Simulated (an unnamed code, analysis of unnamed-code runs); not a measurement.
# Zn3SbN3 (Cm), nudged elastic band: Zn_i hop between interstitial places (q = 0)

Aim: the barrier of one jump in Zn3SbN3 (Cm) at charge 0: Zn_i hop between interstitial places. The model is a cell of 56 host atoms with 1 Zn put in; Zn is the atom that moves.

Program: the unnamed code. Level of theory: plane-wave PAW DFT, PBEsol; nudged elastic band between two relaxed defect structures. Results are calculated unless marked as measured.

Report form: the programs' logs are mostly left out.

**1. Starting point**

The cell holds 57 atoms: 25 Zn, 8 Sb and 24 N. Cell: a = 9.402 Å, b = 9.402 Å, c = 11.075 Å, α = 114.5°, β = 114.5°, γ = 88.1°. It derives from Zn3SbN3 (space group Cm). Nearest the centre at fractional (0.309, 0.393, 0.095): Zn57 at 0.94 Å, Zn16 at 2.01 Å, Zn8 at 2.02 Å, Sb11 at 2.44 Å, N20 at 2.63 Å, N12 at 2.71 Å, N7 at 2.75 Å, N21 at 2.80 Å.

Coordinates:

```xyz
57
Lattice="6.7597 -6.5343 0.0061 6.7597 6.5343 0.0061 -6.3964 0.0000 9.0407" Properties=species:S:1:pos:R:3 pbc="T T T"
Zn   -0.4041    0.0000    3.9840
Zn    1.6064   -1.4483    2.1727
Zn    1.6064    1.4483    2.1727
Sb    3.1510    0.0000    4.5261
N    -0.0531    1.7319    3.1623
N    -0.0531   -1.7319    3.1623
N     1.4415    0.0000    0.8548
Zn   -3.6023    0.0000    8.5043
Zn   -1.5918   -1.4483    6.6930
Zn   -1.5918    1.4483    6.6930
Sb   -0.0471    0.0000    9.0464
N    -3.2513    1.7319    7.6827
N    -3.2513   -1.7319    7.6827
N    -1.7566    0.0000    5.3751
Zn    2.9758    3.2672    3.9871
Zn    4.9862    1.8189    2.1758
Zn    4.9862    4.7155    2.1758
Sb    6.5309    3.2672    4.5292
N     3.3267    4.9991    3.1654
N     3.3267    1.5352    3.1654
N     4.8214    3.2672    0.8578
Zn   -0.2224    3.2672    8.5074
Zn    1.7880    1.8189    6.6961
Zn    1.7880    4.7155    6.6961
Sb    3.3327    3.2672    9.0495
N     0.1286    4.9991    7.6857
N     0.1286    1.5352    7.6857
N     1.6232    3.2672    5.3782
Zn    2.9758   -3.2672    3.9871
Zn    4.9862   -4.7155    2.1758
Zn    4.9862   -1.8189    2.1758
Sb    6.5309   -3.2672    4.5292
N     3.3267   -1.5352    3.1654
N     3.3267   -4.9991    3.1654
N     4.8214   -3.2672    0.8578
Zn   -0.2224   -3.2672    8.5074
Zn    1.7880   -4.7155    6.6961
Zn    1.7880   -1.8189    6.6961
Sb    3.3327   -3.2672    9.0495
N     0.1286   -1.5352    7.6857
N     0.1286   -4.9991    7.6857
N     1.6232   -3.2672    5.3782
Zn    6.3557    0.0000    3.9901
Zn    8.3661   -1.4483    2.1788
Zn    8.3661    1.4483    2.1788
Sb    9.9108    0.0000    4.5322
N     6.7066    1.7319    3.1684
N     6.7066   -1.7319    3.1684
N     8.2013    0.0000    0.8609
Zn    3.1575    0.0000    8.5105
Zn    5.1679   -1.4483    6.6992
Zn    5.1679    1.4483    6.6992
Sb    6.7126    0.0000    9.0526
N     3.5084    1.7319    7.6888
N     3.5084   -1.7319    7.6888
N     5.0031    0.0000    5.3812
Zn    3.7657    0.0000    1.5349
```

The cell's shortest repeat is 9.4 Å.

**2. Relaxation of the start point, charge 0**

The ends come first: from an unrelaxed start the top is counted from too high an energy, and the barrier comes out too low. Small random displacements break the symmetry of the ideal sites, so that the defect can distort if it gains by it.

The input, q0.start/input.yaml:

```yaml
crystal:
  lattice:
    - [6.75971426, -6.53433939, 0.00612541]
    - [6.75971426, 6.53433939, 0.00612541]
    - [-6.39637934, 0.0, 9.04065438]
  atoms:
    - { symbol: Zn, position: [0.17849326, 0.17849326, 0.44043488] }
    - { symbol: Zn, position: [0.34319894, 0.12155238, 0.24001245] }
    - { symbol: Zn, position: [0.12155238, 0.34319894, 0.24001245] }
    - { symbol: Sb, position: [0.46963901, 0.46963901, 0.50000293] }
    - { symbol: "N", position: [0.02893677, 0.29398648, 0.34957044] }
    - { symbol: "N", position: [0.29398648, 0.02893677, 0.34957044] }
    - { symbol: "N", position: [0.15126316, 0.15126316, 0.09434241] }
    - { symbol: Zn, position: [0.17849326, 0.17849326, 0.94043488] }
    - { symbol: Zn, position: [0.34319894, 0.12155238, 0.74001245] }
    - { symbol: Zn, position: [0.12155238, 0.34319894, 0.74001245] }
    - { symbol: Sb, position: [0.46963901, 0.46963901, 1.00000293] }
    - { symbol: "N", position: [0.02893677, 0.29398648, 0.84957044] }
    - { symbol: "N", position: [0.29398648, 0.02893677, 0.84957044] }
    - { symbol: "N", position: [0.15126316, 0.15126316, 0.59434241] }
    - { symbol: Zn, position: [0.17849326, 0.67849326, 0.44043488] }
    - { symbol: Zn, position: [0.34319894, 0.62155238, 0.24001245] }
    - { symbol: Zn, position: [0.12155238, 0.84319894, 0.24001245] }
    - { symbol: Sb, position: [0.46963901, 0.96963901, 0.50000293] }
    - { symbol: "N", position: [0.02893677, 0.79398648, 0.34957044] }
    - { symbol: "N", position: [0.29398648, 0.52893677, 0.34957044] }
    - { symbol: "N", position: [0.15126316, 0.65126316, 0.09434241] }
    - { symbol: Zn, position: [0.17849326, 0.67849326, 0.94043488] }
    - { symbol: Zn, position: [0.34319894, 0.62155238, 0.74001245] }
    - { symbol: Zn, position: [0.12155238, 0.84319894, 0.74001245] }
    - { symbol: Sb, position: [0.46963901, 0.96963901, 1.00000293] }
    - { symbol: "N", position: [0.02893677, 0.79398648, 0.84957044] }
    - { symbol: "N", position: [0.29398648, 0.52893677, 0.84957044] }
    - { symbol: "N", position: [0.15126316, 0.65126316, 0.59434241] }
    - { symbol: Zn, position: [0.67849326, 0.17849326, 0.44043488] }
    - { symbol: Zn, position: [0.84319894, 0.12155238, 0.24001245] }
    - { symbol: Zn, position: [0.62155238, 0.34319894, 0.24001245] }
    - { symbol: Sb, position: [0.96963901, 0.46963901, 0.50000293] }
    - { symbol: "N", position: [0.52893677, 0.29398648, 0.34957044] }
    - { symbol: "N", position: [0.79398648, 0.02893677, 0.34957044] }
    - { symbol: "N", position: [0.65126316, 0.15126316, 0.09434241] }
    - { symbol: Zn, position: [0.67849326, 0.17849326, 0.94043488] }
    - { symbol: Zn, position: [0.84319894, 0.12155238, 0.74001245] }
    - { symbol: Zn, position: [0.62155238, 0.34319894, 0.74001245] }
    - { symbol: Sb, position: [0.96963901, 0.46963901, 1.00000293] }
    - { symbol: "N", position: [0.52893677, 0.29398648, 0.84957044] }
    - { symbol: "N", position: [0.79398648, 0.02893677, 0.84957044] }
    - { symbol: "N", position: [0.65126316, 0.15126316, 0.59434241] }
    - { symbol: Zn, position: [0.67849326, 0.67849326, 0.44043488] }
    - { symbol: Zn, position: [0.84319894, 0.62155238, 0.24001245] }
    - { symbol: Zn, position: [0.62155238, 0.84319894, 0.24001245] }
    - { symbol: Sb, position: [0.96963901, 0.96963901, 0.50000293] }
    - { symbol: "N", position: [0.52893677, 0.79398648, 0.34957044] }
    - { symbol: "N", position: [0.79398648, 0.52893677, 0.34957044] }
    - { symbol: "N", position: [0.65126316, 0.65126316, 0.09434241] }
    - { symbol: Zn, position: [0.67849326, 0.67849326, 0.94043488] }
    - { symbol: Zn, position: [0.84319894, 0.62155238, 0.74001245] }
    - { symbol: Zn, position: [0.62155238, 0.84319894, 0.74001245] }
    - { symbol: Sb, position: [0.96963901, 0.96963901, 1.00000293] }
    - { symbol: "N", position: [0.52893677, 0.79398648, 0.84957044] }
    - { symbol: "N", position: [0.79398648, 0.52893677, 0.84957044] }
    - { symbol: "N", position: [0.65126316, 0.65126316, 0.59434241] }
    - { symbol: Zn, position: [0.358636, 0.358636, 0.169296] }
basis:
  ecutwfc: 420
  xc_grid: 2
hamiltonian:
  xc: pbesol
kpoints:
  mp_grid: { grid: [1, 1, 1], shift: [0.25, 0.25, 0.25] }
scf:
  occupations: { method: fixed }
  max_iter: 150
output:
  forces: true
relax:
  f_tol: 0.02
  max_steps: 70
  random_displacement: { amplitude: 0.03, seed: 147 }
```

The run is started by

```sh
$ dft run input.yaml --threads 32 --pin off --max-ram 84787MiB --backend cuda --events-out ev --progress --plain --runs-dir out --max-vram 78GiB
```

Run time: 4.4 s. Hardware: 1 × NVIDIA GB200 with 32 threads of Arm Neoverse V2, shared host; peak memory 1.3 GiB.

Relaxation path:

```csv
step,energy less that of the first step (eV),largest force component (eV/Å)
1,0.0000,1.8134
2,-0.6417,0.8482
3,-0.9504,0.3318
4,-0.8014,0.5764
5,-1.0044,0.0606
6,-1.0087,0.0336
7,-1.0095,0.0061
```

Relaxation step 4 was tried and not accepted.

The atoms that moved most (Å, from the sites as typed, ahead of the random displacement, the mean shift of all atoms taken out):

```csv
atom,dx,dy,dz,length
Zn57,-0.148,0.000,0.208,0.255
Sb4,-0.055,-0.001,0.151,0.161
Zn2,-0.118,-0.074,-0.006,0.139
Zn3,-0.117,0.072,-0.005,0.138
Zn31,0.066,-0.088,-0.015,0.111
Zn16,0.064,0.087,-0.014,0.109
Sb11,0.095,-0.001,-0.053,0.108
N49,0.106,-0.001,-0.014,0.107
```

Neighbours of Zn57 at the end:

```csv
atom,distance (Å)
N33,2.133
N20,2.136
N7,2.317
Zn16,2.420
Zn31,2.422
Zn8,2.431
Zn3,2.650
Zn2,2.652
```

Numbers from this step:

```
free energy                                                                                       : -142365.2566 eV
r.m.s. move of the farther half of the atoms                                                      : 0.03813 Å
largest move from the ideal geometry of this structure, a common shift of the far atoms taken out : 0.2563 Å
```

The relaxation gained 1.009 eV and ended with a largest force component of 0.0061 eV/Å.

**3. Relaxation of the end point, charge 0**

The end point is relaxed in the same cell and settings, so that the two energies compare. Atoms more than 3.2 Å from the middle of the hop start where the first relaxation left them, the nearer ones on or close to their ideal places, with small random displacements.

The input, q0.end/input.yaml:

```yaml
crystal:
  lattice:
    - [6.75971426, -6.53433939, 0.00612541]
    - [6.75971426, 6.53433939, 0.00612541]
    - [-6.39637934, 0.0, 9.04065438]
  atoms:
    - { symbol: Zn, position: [0.17640091, 0.17661822, 0.4394158] }
    - { symbol: Zn, position: [0.33960714, 0.10683351, 0.23924158] }
    - { symbol: Zn, position: [0.12155238, 0.34319894, 0.24001245] }
    - { symbol: Sb, position: [0.47323983, 0.47334509, 0.51658363] }
    - { symbol: "N", position: [0.02413694, 0.2918835, 0.35281722] }
    - { symbol: "N", position: [0.29158638, 0.0243269, 0.35275189] }
    - { symbol: "N", position: [0.15126316, 0.15126316, 0.09434241] }
    - { symbol: Zn, position: [0.17849326, 0.17849326, 0.94043488] }
    - { symbol: Zn, position: [0.34349089, 0.1223946, 0.73844628] }
    - { symbol: Zn, position: [0.12193372, 0.3439078, 0.73835944] }
    - { symbol: Sb, position: [0.46963901, 0.46963901, 1.00000293] }
    - { symbol: "N", position: [0.02893677, 0.29398648, 0.84957044] }
    - { symbol: "N", position: [0.29195562, 0.02580166, 0.84364524] }
    - { symbol: "N", position: [0.15160344, 0.15197911, 0.59381347] }
    - { symbol: Zn, position: [0.17405204, 0.67660948, 0.43764599] }
    - { symbol: Zn, position: [0.34319894, 0.62155238, 0.24001245] }
    - { symbol: Zn, position: [0.11638532, 0.84161172, 0.2392532] }
    - { symbol: Sb, position: [0.47169511, 0.9705761, 0.50449214] }
    - { symbol: "N", position: [0.02657649, 0.79346907, 0.35017833] }
    - { symbol: "N", position: [0.29398648, 0.52893677, 0.34957044] }
    - { symbol: "N", position: [0.15126316, 0.65126316, 0.09434241] }
    - { symbol: Zn, position: [0.17863337, 0.67883882, 0.93746731] }
    - { symbol: Zn, position: [0.3446188, 0.62416061, 0.73941276] }
    - { symbol: Zn, position: [0.12112756, 0.84224344, 0.73738329] }
    - { symbol: Sb, position: [0.46815053, 0.9724309, 0.99845449] }
    - { symbol: "N", position: [0.02935398, 0.79507109, 0.84823743] }
    - { symbol: "N", position: [0.29146418, 0.52991349, 0.84452386] }
    - { symbol: "N", position: [0.15248361, 0.65145184, 0.59371733] }
    - { symbol: Zn, position: [0.67621106, 0.17423803, 0.43738537] }
    - { symbol: Zn, position: [0.841394, 0.11666641, 0.23920555] }
    - { symbol: Zn, position: [0.62155238, 0.34319894, 0.24001245] }
    - { symbol: Sb, position: [0.97036212, 0.47200355, 0.50455345] }
    - { symbol: "N", position: [0.52282129, 0.29335634, 0.35469923] }
    - { symbol: "N", position: [0.79313702, 0.02675714, 0.35001357] }
    - { symbol: "N", position: [0.65579238, 0.14939341, 0.09206111] }
    - { symbol: Zn, position: [0.67863887, 0.1788276, 0.93728044] }
    - { symbol: Zn, position: [0.84199143, 0.12115666, 0.73710557] }
    - { symbol: Zn, position: [0.62395889, 0.34481559, 0.73921471] }
    - { symbol: Sb, position: [0.96963901, 0.46963901, 1.00000293] }
    - { symbol: "N", position: [0.52966306, 0.29158558, 0.84427065] }
    - { symbol: "N", position: [0.79484956, 0.0295148, 0.84808817] }
    - { symbol: "N", position: [0.65115432, 0.15261227, 0.59349387] }
    - { symbol: Zn, position: [0.67212209, 0.67237315, 0.43718719] }
    - { symbol: Zn, position: [0.84044742, 0.62250455, 0.23995463] }
    - { symbol: Zn, position: [0.62235387, 0.84048687, 0.23997903] }
    - { symbol: Sb, position: [0.97047547, 0.9708407, 0.50268679] }
    - { symbol: "N", position: [0.52950031, 0.79615301, 0.35223331] }
    - { symbol: "N", position: [0.79598018, 0.52984015, 0.352282] }
    - { symbol: "N", position: [0.65816475, 0.65828236, 0.09271338] }
    - { symbol: Zn, position: [0.68433111, 0.6845496, 0.93875277] }
    - { symbol: Zn, position: [0.84564347, 0.62169644, 0.74001955] }
    - { symbol: Zn, position: [0.62142234, 0.84582571, 0.73992804] }
    - { symbol: Sb, position: [0.96723656, 0.96751072, 0.99687569] }
    - { symbol: "N", position: [0.52896037, 0.79677121, 0.84979848] }
    - { symbol: "N", position: [0.79657884, 0.52917132, 0.84983979] }
    - { symbol: "N", position: [0.65154147, 0.6517076, 0.59649443] }
    - { symbol: Zn, position: [0.2596, 0.4277, 0.0217] }
basis:
  ecutwfc: 420
  xc_grid: 2
hamiltonian:
  xc: pbesol
kpoints:
  mp_grid: { grid: [1, 1, 1], shift: [0.25, 0.25, 0.25] }
scf:
  occupations: { method: fixed }
  max_iter: 150
output:
  forces: true
relax:
  f_tol: 0.02
  max_steps: 70
  random_displacement: { amplitude: 0.01, seed: 147 }
```

The job ended after 6.1 s (1 × NVIDIA GB200 with 32 threads; peak memory 1.3 GiB; 24 s of CPU time).

Step by step:

```csv
step,energy less that of the first step (eV),largest force component (eV/Å)
1,0.0000,6.9892
2,-1.7942,1.5888
3,-2.3894,0.4967
4,-2.2797,0.6263
5,-2.5083,0.2332
6,-2.5129,0.1798
7,-2.5241,0.0776
8,-2.5290,0.0460
9,-2.5315,0.0419
10,-2.5322,0.0178
11,-2.5322,0.0178
```

Relaxation step 4 was tried and not accepted.

The atoms that moved most (Å, from the sites as typed, ahead of the random displacement):

```csv
atom,dx,dy,dz,length
Sb11,0.179,-0.324,0.093,0.382
Sb39,-0.153,0.187,-0.055,0.248
Zn16,-0.072,0.009,0.235,0.246
N27,-0.067,-0.103,0.211,0.245
Zn38,0.000,0.065,-0.182,0.193
Zn57,-0.020,0.188,-0.005,0.189
N33,0.115,-0.025,-0.127,0.173
N20,-0.111,0.024,0.126,0.170
```

Neighbours of Zn57 at the end:

```csv
atom,distance (Å)
N12,2.139
N21,2.153
Zn16,2.321
Zn8,2.369
N27,2.432
Sb11,2.602
Zn10,2.622
Zn22,2.702
Sb39,2.748
```

This step gave:

| Property | Result |
| --- | --- |
| free energy | -142364.3306 eV |
| r.m.s. move of the farther half of the atoms | 0.08324 Å |
| largest move from the ideal geometry of this structure, a common shift of the far atoms taken out | 0.3783 Å |

The relaxation gained 2.532 eV and ended with a largest force component of 0.018 eV/Å. The end lies 0.926 eV above the start.

[end of part 1 of 3]

[Logs are printed without paths, hosts, clocks, repeated set-up lines and the standing remarks that a program may print on its own settings, such as how far it seeks lower states.]

[Hosts, paths, dates, database ids (printed as entryN), source tags and the programs' standing remarks are cut or masked in the printed files.]
